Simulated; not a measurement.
# Scatterers in a Hf chain started as a strip of triangles, part 3 of 5

Which defect blocks the current most, and in which spin?

DFT LDA, plane waves, PAW; relaxation of a chain's period (the session's first sound run).

So far. Step 2 (Relaxing the period): The cell's length comes to 2.776 Å with no moment. That is -19 % against the start, more than a small adjustment. Step 3 (The perfect wire): At the computed energy nearest the Fermi level there are 3 channels a spin, and the thermal average gives 3.38 G₀.

### 5. Relaxation of the scattering region, 19 atoms, cutoff 420 eV, defect O placed at the side, top site

Level of this step: DFT LDA, plane waves, PAW; relaxation of a junction in a chain, ends held.

System of this step: Hf chain started as a strip of triangles, O placed at the side, top site. The cell holds 19 atoms: 18 Hf and 1 O. Its edges and angles: a = 9.000 Å, b = 7.500 Å, c = 24.981 Å, α = 90.0°, β = 90.0°, γ = 90.0°. Regions: held atoms, 12 atoms (12 Hf); free atoms, 7 atoms (6 Hf and 1 O). Vacuum lies along a and b. The structure's axis is c.

7 atoms at the defect are free to relax, while 12 stay where the perfect chain has them, so that the ends still repeat as a lead.

Input file input.yaml:

```yaml
crystal:
  lattice:
    - [9.0, 0.0, 0.0]
    - [0.0, 7.5, 0.0]
    - [0.0, 0.0, 24.9808902433]
  atoms:
    - { symbol: Hf, position: [0.374878189, 0.5, 0.0] }
    - { symbol: Hf, position: [0.625121811, 0.5, 0.055555556] }
    - { symbol: Hf, position: [0.374878189, 0.5, 0.111111111] }
    - { symbol: Hf, position: [0.625121811, 0.5, 0.166666667] }
    - { symbol: Hf, position: [0.374878189, 0.5, 0.222222222] }
    - { symbol: Hf, position: [0.625121811, 0.5, 0.277777778] }
    - { symbol: Hf, position: [0.374878189, 0.5, 0.333333333] }
    - { symbol: Hf, position: [0.625121811, 0.5, 0.388888889] }
    - { symbol: Hf, position: [0.374878189, 0.5, 0.444444444] }
    - { symbol: Hf, position: [0.625121811, 0.5, 0.5] }
    - { symbol: Hf, position: [0.374878189, 0.5, 0.555555556] }
    - { symbol: Hf, position: [0.625121811, 0.5, 0.611111111] }
    - { symbol: Hf, position: [0.374878189, 0.5, 0.666666667] }
    - { symbol: Hf, position: [0.625121811, 0.5, 0.722222222] }
    - { symbol: Hf, position: [0.374878189, 0.5, 0.777777778] }
    - { symbol: Hf, position: [0.625121811, 0.5, 0.833333333] }
    - { symbol: Hf, position: [0.374878189, 0.5, 0.888888889] }
    - { symbol: Hf, position: [0.625121811, 0.5, 0.944444444] }
    - { symbol: O, position: [0.374878189, 0.811693333, 0.444444444], spin: 0.3 }
magnetization:
  spin_polarized: true
kpoints:
  mp_grid: { grid: [1, 1, 3] }
scf:
  occupations: { method: fermi_dirac, width: 0.05 }
hamiltonian:
  xc: lda
relax:
  constraints: [{ sites: [0, 1, 2, 3, 4, 5, 12, 13, 14, 15, 16, 17] }]
  f_tol: 0.03
  max_steps: 40
```

Launch:

```bash
$ dft run input.yaml --threads 4 --pin off --max-ram 8192MiB --backend cpu --events-out ev --progress --plain --runs-dir out
```

Numbers of over 12 decimals in the logs are rounded to 6 here.

The log of the run:

```text
Warning: crystal.symmetry: narrowed to the stabiliser of the relax constraints — unitary ops 2 → 1; lowered at sites 5, 11 (the operations that carried what is held of a site onto what its image site leaves free; the constrained walk keeps no symmetry that its constraints do not admit)
[...]
Crystal: 19 atoms, lattice volume = 1686.210 Å³
Basis set: ecut = 420 eV, 32973 PW (Γ)
Bands: 285, of which v1, the nominal top of the filled ones, is band 237 counted from 1 (236 counted from 0)
Symmetry: 1 space group operations
k-points: 2 of 3 (time reversal used)
[...]
Starting moments: Σ|m| = 0.3 μB on 1 of 19 sites
[...]
SCF iter   1: F=—  HF=-279112.454743 eV  |F-HF|=—  |Δ(HF+E_count)|=         —  Δρ=2.10e-2 (↑2.07e-2 ↓2.10e-2)  dr2=1.15e2  dr2_m=9.90e-3  M=0.188 μB ∫|m|=0.344 μB  β_m=0.30  ethr=3.10e-3  ⟨swp⟩=7.0  Hψ=3770  notcnv=0  defer=20
[...]
SCF iter  17: F=-279082.778054 eV  HF=-279082.778054 eV  |F-HF|=1.51e-7  |Δ(HF+E_count)|=   1.37e-6  Δρ=2.73e-6 (↑2.73e-6 ↓2.55e-6)  dr2=3.37e-7  dr2_m=7.17e-8  M=0.023 μB ∫|m|=0.026 μB  ethr=5.26e-10  ⟨swp⟩=3.0  Hψ=2973  notcnv=0
SCF 1 converged in 17 iterations: F = -279082.778054 eV  dr2 = 3.37e-7
[...]
relax step   1: F+E_penalty+E_count = -279082.77805428 eV  Δ(F+E_penalty+E_count) = +0.000e0 eV  max|allowed force component| = 5.131e0 eV/Å  Δτ_max = 0.0000 Å  (17 SCF iters, dr2 threshold 2.25e-5 eV, accepted)
[...]
SCF iter   7: F=-279084.537896 eV  HF=-279084.537913 eV  |F-HF|=1.75e-5  |Δ(HF+E_count)|=   1.68e-7  Δρ=1.49e-5 (↑1.35e-5 ↓1.49e-5)  dr2=2.60e-5  dr2_m=2.74e-7  M=0.008 μB ∫|m|=0.009 μB  ethr=2.11e-8  ⟨swp⟩=3.0  Hψ=4008  notcnv=0
[...]
SCF 2 converged in 7 iterations: F = -279084.537896 eV  dr2 = 2.60e-5
[...]
relax step   2: F+E_penalty+E_count = -279084.53789574 eV  Δ(F+E_penalty+E_count) = -1.760e0 eV  max|allowed force component| = 4.359e0 eV/Å  Δτ_max = 0.1949 Å  (7 SCF iters, dr2 threshold 1.00e-4 eV, accepted)
[...]
SCF iter   7: F=-279084.485153 eV  HF=-279084.485213 eV  |F-HF|=6.02e-5  |Δ(HF+E_count)|=   1.24e-5  Δρ=2.64e-5 (↑2.62e-5 ↓2.64e-5)  dr2=8.78e-5  dr2_m=4.01e-7  M=0.002 μB ∫|m|=0.002 μB  ethr=2.11e-8  ⟨swp⟩=3.0  Hψ=4194  notcnv=0
[...]
SCF 3 converged in 7 iterations: F = -279084.485153 eV  dr2 = 8.78e-5
[...]
relax step   3: F+E_penalty+E_count = -279084.48515250 eV  Δ(F+E_penalty+E_count) = +5.274e-2 eV  max|allowed force component| = 9.272e0 eV/Å  Δτ_max = 0.1949 Å  (7 SCF iters, dr2 threshold 1.00e-4 eV, rejected (line search))
[... from here on, the SCF cycles and remarks between the steps are left out ...]
relax step   4: F+E_penalty+E_count = -279085.12973410 eV  Δ(F+E_penalty+E_count) = -5.918e-1 eV  max|allowed force component| = 1.394e0 eV/Å  Δτ_max = 0.0948 Å  (12 SCF iters, accepted)
relax step   5: F+E_penalty+E_count = -279085.30898352 eV  Δ(F+E_penalty+E_count) = -1.792e-1 eV  max|allowed force component| = 4.043e-1 eV/Å  Δτ_max = 0.0951 Å  (7 SCF iters, dr2 threshold 1.00e-4 eV, accepted)
relax step   6: F+E_penalty+E_count = -279085.54689694 eV  Δ(F+E_penalty+E_count) = -2.379e-1 eV  max|allowed force component| = 6.643e-1 eV/Å  Δτ_max = 0.1472 Å  (8 SCF iters, dr2 threshold 1.38e-5 eV, accepted)
relax step   7: F+E_penalty+E_count = -279085.93702215 eV  Δ(F+E_penalty+E_count) = -3.901e-1 eV  max|allowed force component| = 9.755e-1 eV/Å  Δτ_max = 0.1957 Å  (7 SCF iters, dr2 threshold 3.71e-5 eV, accepted)
relax step   8: F+E_penalty+E_count = -279086.44733658 eV  Δ(F+E_penalty+E_count) = -5.103e-1 eV  max|allowed force component| = 1.336e0 eV/Å  Δτ_max = 0.1950 Å  (6 SCF iters, dr2 threshold 1.00e-4 eV, accepted)
relax step   9: F+E_penalty+E_count = -279086.91345607 eV  Δ(F+E_penalty+E_count) = -4.661e-1 eV  max|allowed force component| = 1.172e0 eV/Å  Δτ_max = 0.1953 Å  (6 SCF iters, dr2 threshold 1.00e-4 eV, accepted)
relax step  10: F+E_penalty+E_count = -279087.22074529 eV  Δ(F+E_penalty+E_count) = -3.073e-1 eV  max|allowed force component| = 7.058e-1 eV/Å  Δτ_max = 0.1971 Å  (7 SCF iters, dr2 threshold 1.00e-4 eV, accepted)
relax step  11: F+E_penalty+E_count = -279087.37985901 eV  Δ(F+E_penalty+E_count) = -1.591e-1 eV  max|allowed force component| = 4.162e-1 eV/Å  Δτ_max = 0.1937 Å  (7 SCF iters, dr2 threshold 1.00e-4 eV, accepted)
relax step  12: F+E_penalty+E_count = -279087.46062479 eV  Δ(F+E_penalty+E_count) = -8.077e-2 eV  max|allowed force component| = 2.800e-1 eV/Å  Δτ_max = 0.2000 Å  (7 SCF iters, dr2 threshold 6.02e-5 eV, accepted)
relax step  13: F+E_penalty+E_count = -279087.48450389 eV  Δ(F+E_penalty+E_count) = -2.388e-2 eV  max|allowed force component| = 2.614e-1 eV/Å  Δτ_max = 0.1915 Å  (8 SCF iters, dr2 threshold 2.73e-5 eV, accepted)
relax step  14: F+E_penalty+E_count = -279087.49366583 eV  Δ(F+E_penalty+E_count) = -9.162e-3 eV  max|allowed force component| = 1.363e-1 eV/Å  Δτ_max = 0.0868 Å  (6 SCF iters, dr2 threshold 3.09e-5 eV, accepted)
relax step  15: F+E_penalty+E_count = -279087.50109978 eV  Δ(F+E_penalty+E_count) = -7.434e-3 eV  max|allowed force component| = 1.746e-1 eV/Å  Δτ_max = 0.2000 Å  (8 SCF iters, dr2 threshold 5.04e-6 eV, accepted)
relax step  16: F+E_penalty+E_count = -279087.50926633 eV  Δ(F+E_penalty+E_count) = -8.167e-3 eV  max|allowed force component| = 1.177e-1 eV/Å  Δτ_max = 0.1159 Å  (8 SCF iters, dr2 threshold 8.28e-6 eV, accepted)
relax step  17: F+E_penalty+E_count = -279087.51783168 eV  Δ(F+E_penalty+E_count) = -8.565e-3 eV  max|allowed force component| = 1.522e-1 eV/Å  Δτ_max = 0.1949 Å  (8 SCF iters, dr2 threshold 6.29e-6 eV, accepted)
relax step  18: F+E_penalty+E_count = -279087.52300602 eV  Δ(F+E_penalty+E_count) = -5.174e-3 eV  max|allowed force component| = 2.671e-1 eV/Å  Δτ_max = 0.1773 Å  (8 SCF iters, dr2 threshold 1.05e-5 eV, accepted)
relax step  19: F+E_penalty+E_count = -279087.53179598 eV  Δ(F+E_penalty+E_count) = -8.790e-3 eV  max|allowed force component| = 2.265e-1 eV/Å  Δτ_max = 0.1009 Å  (6 SCF iters, dr2 threshold 7.13e-5 eV, accepted)
relax step  20: F+E_penalty+E_count = -279087.54882017 eV  Δ(F+E_penalty+E_count) = -1.702e-2 eV  max|allowed force component| = 2.127e-1 eV/Å  Δτ_max = 0.1950 Å  (7 SCF iters, dr2 threshold 3.69e-5 eV, accepted)
relax step  21: F+E_penalty+E_count = -279087.55599258 eV  Δ(F+E_penalty+E_count) = -7.172e-3 eV  max|allowed force component| = 3.560e-1 eV/Å  Δτ_max = 0.1912 Å  (8 SCF iters, dr2 threshold 3.26e-5 eV, accepted)
relax step  22: F+E_penalty+E_count = -279087.56337668 eV  Δ(F+E_penalty+E_count) = -7.384e-3 eV  max|allowed force component| = 2.597e-1 eV/Å  Δτ_max = 0.0889 Å  (5 SCF iters, dr2 threshold 1.00e-4 eV, accepted)
relax step  23: F+E_penalty+E_count = -279087.56152550 eV  Δ(F+E_penalty+E_count) = +1.851e-3 eV  max|allowed force component| = 1.510e-1 eV/Å  Δτ_max = 0.2000 Å  (7 SCF iters, dr2 threshold 3.59e-5 eV, rejected (line search))
relax step  24: F+E_penalty+E_count = -279087.57473941 eV  Δ(F+E_penalty+E_count) = -1.136e-2 eV  max|allowed force component| = 4.849e-2 eV/Å  Δτ_max = 0.0971 Å  (10 SCF iters, accepted)
relax step  25: F+E_penalty+E_count = -279087.57732553 eV  Δ(F+E_penalty+E_count) = -2.586e-3 eV  max|allowed force component| = 1.095e-1 eV/Å  Δτ_max = 0.0981 Å  (10 SCF iters, accepted)
relax step  26: F+E_penalty+E_count = -279087.57801453 eV  Δ(F+E_penalty+E_count) = -6.890e-4 eV  max|allowed force component| = 1.152e-1 eV/Å  Δτ_max = 0.1500 Å  (10 SCF iters, accepted)
relax step  27: F+E_penalty+E_count = -279087.58038839 eV  Δ(F+E_penalty+E_count) = -2.374e-3 eV  max|allowed force component| = 4.801e-2 eV/Å  Δτ_max = 0.0314 Å  (6 SCF iters, dr2 threshold 1.33e-5 eV, accepted)
relax step  28: F+E_penalty+E_count = -279087.58104239 eV  Δ(F+E_penalty+E_count) = -6.540e-4 eV  max|allowed force component| = 2.051e-2 eV/Å  Δτ_max = 0.0479 Å  (9 SCF iters, accepted)
SCF iter   1: F=—  HF=-279087.592296 eV  |F-HF|=—  |Δ(HF+E_count)|=         —  Δρ=7.97e-4 (↑7.34e-4 ↓7.97e-4)  dr2=6.44e-2  dr2_m=4.74e-4  M=0.000 μB ∫|m|=0.004 μB  β_m=0.65  ethr=1.74e-4  ⟨swp⟩=5.0  Hψ=2970  notcnv=0  defer=66
[...]
SCF iter   9: F=-279087.581385 eV  HF=-279087.581385 eV  |F-HF|=6.42e-8  |Δ(HF+E_count)|=   2.58e-8  Δρ=7.91e-7 (↑7.67e-7 ↓7.91e-7)  dr2=9.32e-8  dr2_m=2.67e-11  M=0.000 μB ∫|m|=0.000 μB  ethr=2.11e-11  ⟨swp⟩=3.0  Hψ=4166  notcnv=0
[...]
SCF 29 converged in 9 iterations: F = -279087.581385 eV  dr2 = 9.32e-8
relax step  29: F+E_penalty+E_count = -279087.58138542 eV  Δ(F+E_penalty+E_count) = -3.430e-4 eV  max|allowed force component| = 1.620e-2 eV/Å  Δτ_max = 0.0483 Å  (9 SCF iters, accepted)
NSCF: frozen V_eff on 2 k-points
the band table was solved once a step of the walk had ended and its energy, with any forces and stress, was formed, with the checks that follow a solve (4073 applications of the Hamiltonian). They found nothing against the state; the energy, forces and stress were not computed again (output.eigenvalues in the input reference)
SCF converged after 9 iterations
Magnetization: 0.0000 μB (237.0000 up, 237.0000 down)
Absolute magnetization: 0.0000 μB (∫|ρ↑−ρ↓|, with the PAW one-centre terms)
[...]
Per-site moments (μB) at R_I (Å): [(-9.741366927568156e-8, 1.091250), (1.2013455859305803e-7, 1.091250), (2.3005273561520571e-7, 1.091250), (-1.1795620754477386e-7, 1.091250), (1.779918261822501e-7, 1.091250), (5.841352988204632e-7, 1.088209), (-7.04643324704277e-7, 1.088209), (1.2493530967259917e-7, 0.842093), (-2.0011835619229833e-7, 0.826812), (-2.1669267915126814e-9, 0.833390), (2.783362153432629e-7, 1.103172), (1.7802693199568405e-7, 1.089373), (1.1494943596904907e-8, 1.089373), (4.7116525639226604e-8, 1.091250), (-5.097685210575604e-8, 1.091250), (-9.045631445746048e-9, 1.091250), (3.620523373474773e-8, 1.091250), (5.81307267493075e-9, 1.091250), (-7.325213314125225e-7, 0.826812)]
Free energy (F): -279087.581385 eV
[...]
Internal energy: -279087.343495 eV  (E = F + TS)
E sigma→0 (E₀):  -279087.462440 eV
Entropy (-TS):   -0.237891 eV (-12.521 meV/atom)
Fermi energy:    1.960729 eV
[...]
--- Forces (eV/Å), atoms counted from 1 ---
  atom   1  Hf    -0.07021434     0.00143940    -0.02560446
  atom   2  Hf    -0.06859177     0.01497386    -0.04792885
  atom   3  Hf     0.11741305     0.06118750     0.08333129
  atom   4  Hf     0.08962635     0.01950717     0.12815168
  atom   5  Hf    -0.20395645     0.00634495     0.54101749
  atom   6  Hf     0.15694538    -0.12715126    -0.24092697
  atom   7  Hf     0.00398645    -0.00543521     0.00191487
  atom   8  Hf    -0.01620278     0.00912702     0.01570475
  atom   9  Hf     0.00124541    -0.00084184    -0.00591930
  atom  10  Hf    -0.00186041     0.00092771    -0.00234646
  atom  11  Hf     0.00615539     0.00038914    -0.00367030
  atom  12  Hf    -0.00196935    -0.00022906     0.00127308
  atom  13  Hf    -0.31306051     0.00597261    -0.29838082
  atom  14  Hf     0.28186163    -0.02413086    -0.16574807
  atom  15  Hf    -0.03336102     0.19190753     0.02035404
  atom  16  Hf    -0.05131571    -0.10330762    -0.03350488
  atom  17  Hf    -0.01800770    -0.06391931     0.01820608
  atom  18  Hf     0.10737483     0.01568993     0.01740048
  atom  19  O      0.01367580    -0.00225553    -0.00328970
  max |Σ_I F_I| component: 2.56e-4 eV/Å
--- Band table (eV) ---
  k-point 0 ↑: bands = [... 233 lower, 1.7443, 1.7786, 1.8922, 1.9290, 2.0143, 2.0230, 2.1799, 2.2450, ... 44 higher]
  k-point 1 ↑: bands = [... 233 lower, 1.7764, 1.8089, 1.8800, 1.9011, 1.9692, 2.1176, 2.1620, 2.2766, ... 44 higher]
  k-point 0 ↓: bands = [... 233 lower, 1.7443, 1.7786, 1.8922, 1.9290, 2.0143, 2.0230, 2.1799, 2.2450, ... 44 higher]
  k-point 1 ↓: bands = [... 233 lower, 1.7764, 1.8089, 1.8800, 1.9011, 1.9692, 2.1176, 2.1620, 2.2766, ... 44 higher]
--- Relaxed structure (29 steps of the walk, 27 accepted, 0 SCFs on fresh bases) ---
  F+E_penalty+E_count = -279087.58138542 eV   max|allowed force component| = 1.620e-2 eV/Å
  atoms:
    - { symbol: Hf, position: [0.374878189, 0.5, -7.894734920623876e-11] }
    - { symbol: Hf, position: [0.625121811, 0.5, 0.055556] }
    - { symbol: Hf, position: [0.374878189, 0.5, 0.111111] }
    - { symbol: Hf, position: [0.625121811, 0.5, 0.166667] }
    - { symbol: Hf, position: [0.374878189, 0.5, 0.222222] }
    - { symbol: Hf, position: [0.625121811, 0.5, 0.277778] }
    - { symbol: Hf, position: [0.397698, 0.574868, 0.340496] }
    - { symbol: Hf, position: [0.664521, 0.596261, 0.385273] }
    - { symbol: Hf, position: [0.407572, 0.655973, 0.453111] }
    - { symbol: Hf, position: [0.638283, 0.467547, 0.502134] }
    - { symbol: Hf, position: [0.377618, 0.476343, 0.553463] }
    - { symbol: Hf, position: [0.610847, 0.385481, 0.614068] }
    - { symbol: Hf, position: [0.374878189, 0.5, 0.666667] }
    - { symbol: Hf, position: [0.625121811, 0.5, 0.722222] }
    - { symbol: Hf, position: [0.374878189, 0.5, 0.777778] }
    - { symbol: Hf, position: [0.625121811, 0.5, 0.833333] }
    - { symbol: Hf, position: [0.374878189, 0.5, 0.888889] }
    - { symbol: Hf, position: [0.625121811, 0.5, 0.944444] }
    - { symbol: O, position: [0.626818, 0.696999, 0.459965] }
```

It took 26 min on 4 threads of Arm Neoverse V2, shared host; peak memory 6.2 GiB.

The steps of the relaxation (22 of 29):

```csv
step,energy less that of the first step (eV),largest force component (eV/Å)
1,0.0000,5.1310
2,-1.7598,4.3589
4,-2.3517,1.3938
5,-2.5309,0.4043
6,-2.7688,0.6643
8,-3.6693,1.3356
9,-4.1354,1.1720
10,-4.4427,0.7058
12,-4.6826,0.2800
13,-4.7064,0.2614
14,-4.7156,0.1363
16,-4.7312,0.1177
17,-4.7398,0.1522
18,-4.7450,0.2671
20,-4.7708,0.2127
21,-4.7779,0.3560
22,-4.7853,0.2597
24,-4.7967,0.0485
25,-4.7993,0.1095
26,-4.8000,0.1152
28,-4.8030,0.0205
29,-4.8033,0.0162
```

Relaxation steps 3, 23 were tried and not accepted.

The atoms that moved most (Å):

```csv
atom,dx,dy,dz,length
O19,2.267,-0.860,0.388,2.456
Hf9,0.294,1.170,0.216,1.226
Hf12,-0.128,-0.859,0.074,0.872
Hf8,0.355,0.722,-0.090,0.809
Hf7,0.205,0.562,0.179,0.624
Hf10,0.118,-0.243,0.053,0.276
Hf11,0.025,-0.177,-0.052,0.187
```

This step gave:

```
energy at zero smearing : -279087.4624 eV
```

The largest force component on a free atom ends at 0.016 eV/Å, under the limit of 0.03. O ends nearest to Hf at 2.00 Å, Hf at 2.02 Å and Hf at 2.04 Å. 4 atoms of the wire itself, hydrogen apart, moved by over 0.45 Å, up to 1.23 Å.

[end of part 3 of 5]

[Logs are printed without paths, hosts, clocks, repeated set-up lines and the standing remarks that a program may print on its own settings, such as how far it seeks lower states.]

[Hosts, paths, dates, database ids (printed as entryN), source tags and the programs' standing remarks are cut or masked in the printed files.]
